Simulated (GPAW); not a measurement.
Consider C vacancy in C (monolayer).

```xyz
17
Lattice="7.3800 0.0000 0.0000 -3.6900 6.3913 0.0000 0.0000 0.0000 10.4000" Properties=species:S:1:pos:R:3
C    -1.2159    2.1237    5.1960
C    -1.2562    6.3811    5.1887
C    -2.4610    4.2834    5.1983
C     1.2039    2.1197    5.1985
C     1.2443    6.3834    5.1961
C    -0.0011    4.2638    5.2034
C     3.6840    2.1316    5.1964
C     2.4580    4.2846    5.2086
C     1.2563    0.7298    5.1835
C    -0.0043    2.8545    5.1984
C     3.6831    0.7164    5.1945
C    -1.2223    4.9671    5.1973
C     2.4583    2.8386    5.2004
C     6.1075    0.7368    5.1773
C     1.2196    4.9684    5.2042
C     4.9103    2.8395    5.1973
C     3.6899    4.9288    5.2208
```

Absorber: atom 13, with 1 C at 1.42 Å and 2 C at 1.45 Å (distorted trigonal planar). Method: GPAW, PBE, excited-electron core hole (neutral cell), 17-atom cell with 7.4 Å between holes, 5×5×1 k points, dipole transitions, Gaussian full width 0.9 eV up to 4 eV, rising linearly to 3.5 eV at 25 eV.

**Question.** Predict the near-edge structure at the C K edge.

Main maxima up to 21 eV above the zero (height): 1.0 eV (1.55), 3.2 eV (0.30), 8.4 eV (2.24), 12.2 eV (1.03) and 17.1 eV (1.23). A K edge sees empty p states; at this planar three-fold site the curve for the electric vector normal to the plane peaks at 1.0 eV, where it is mainly π* that absorbs: that direction carries over 70 % of the weight there. The total-energy difference is 283.37 eV. The functional leaves an error of a few eV in such absolute values.

The C K spectrum (energy from the lowest empty level; intensity scaled to a mean of 1 over the first 20 eV):

| E (eV) | isotropic | ε ∥ x | ε ∥ y | ε ∥ z |
| --- | --- | --- | --- | --- |
| -2.00 | 0.00 | 0.00 | 0.00 | 0.00 |
| -1.25 | 0.00 | 0.00 | 0.00 | 0.00 |
| -0.50 | 0.05 | 0.05 | 0.09 | 0.01 |
| 0.25 | 0.64 | 0.40 | 0.72 | 0.79 |
| 1.00 | 1.55 | 0.28 | 0.53 | 3.84 |
| 1.75 | 0.54 | 0.01 | 0.03 | 1.57 |
| 2.50 | 0.25 | 0.00 | 0.00 | 0.74 |
| 3.25 | 0.30 | 0.00 | 0.00 | 0.88 |
| 4.00 | 0.19 | 0.01 | 0.01 | 0.56 |
| 4.75 | 0.19 | 0.02 | 0.03 | 0.53 |
| 5.50 | 0.38 | 0.11 | 0.16 | 0.86 |
| 6.25 | 1.07 | 0.68 | 1.10 | 1.43 |
| 7.00 | 1.77 | 1.67 | 2.50 | 1.12 |
| 7.75 | 2.09 | 2.59 | 2.81 | 0.85 |
| 8.50 | 2.23 | 3.44 | 2.40 | 0.85 |
| 9.25 | 1.84 | 2.99 | 1.72 | 0.82 |
| 10.00 | 1.23 | 1.77 | 1.34 | 0.59 |
| 10.75 | 0.97 | 1.15 | 1.29 | 0.47 |
| 11.50 | 0.98 | 1.10 | 1.47 | 0.36 |
| 12.25 | 1.02 | 1.23 | 1.53 | 0.32 |
| 13.00 | 0.93 | 1.14 | 1.29 | 0.35 |
| 13.75 | 0.79 | 0.98 | 1.03 | 0.35 |
| 14.50 | 0.74 | 0.96 | 0.93 | 0.33 |
| 15.25 | 0.83 | 1.08 | 1.06 | 0.36 |
| 16.00 | 1.04 | 1.32 | 1.37 | 0.43 |
| 16.75 | 1.21 | 1.50 | 1.61 | 0.51 |
| 17.50 | 1.20 | 1.45 | 1.57 | 0.57 |
| 18.25 | 1.07 | 1.25 | 1.35 | 0.60 |
| 19.00 | 0.93 | 1.09 | 1.16 | 0.55 |
| 19.75 | 0.86 | 1.02 | 1.06 | 0.50 |
| 20.50 | 0.83 | 0.99 | 1.00 | 0.51 |
| 21.25 | 0.81 | 0.96 | 0.91 | 0.57 |

The hole lies in one spin channel, while the script sums the empty states of both and takes the lower zero; where the two channels are split, this blurs and shifts the curve. The cell shows no gap over 0.35 eV; the host's own band filling, the defect's levels or the functional may be the cause. Some eV above the zero the states pass the vacuum level, and features normal to the sheet may then be states of the box. In so small a cell the defects form an ordered array, and no site is far from one.

Wall times of the underlying runs (GPAW, PBE, spin-polarised, C, 17 atoms, k-mesh 4×4×1, cutoff 400 eV), all on 4 MPI ranks of Arm Neoverse V2, shared host:

| run | spectrum's k-mesh | empty bands | core hole | wall time |
| --- | --- | --- | --- | --- |
| SCF | – | – | – | 73 s |
| core-level spectrum | 5×5×1 | 139 | XCH | 7.3 min |

[Banner, clock and machine lines of the logs are left out without a mark of their own.]

[Logs are printed without paths, hosts, clocks, repeated set-up lines and the standing remarks that a program may print on its own settings, such as how far it seeks lower states.]

[Hosts, paths, dates, database ids (printed as entryN), source tags and the programs' standing remarks are cut or masked in the printed files.]

[Lists of maxima count a maximum above −3 eV only where it reaches 4 % of the highest in the window and stands out from its surroundings by 2 % of it (1.5 % where it reaches 55 %); shoulders and weaker maxima are passed over, and of the rest the first, up to two pre-edge ones and the few strongest are named.]
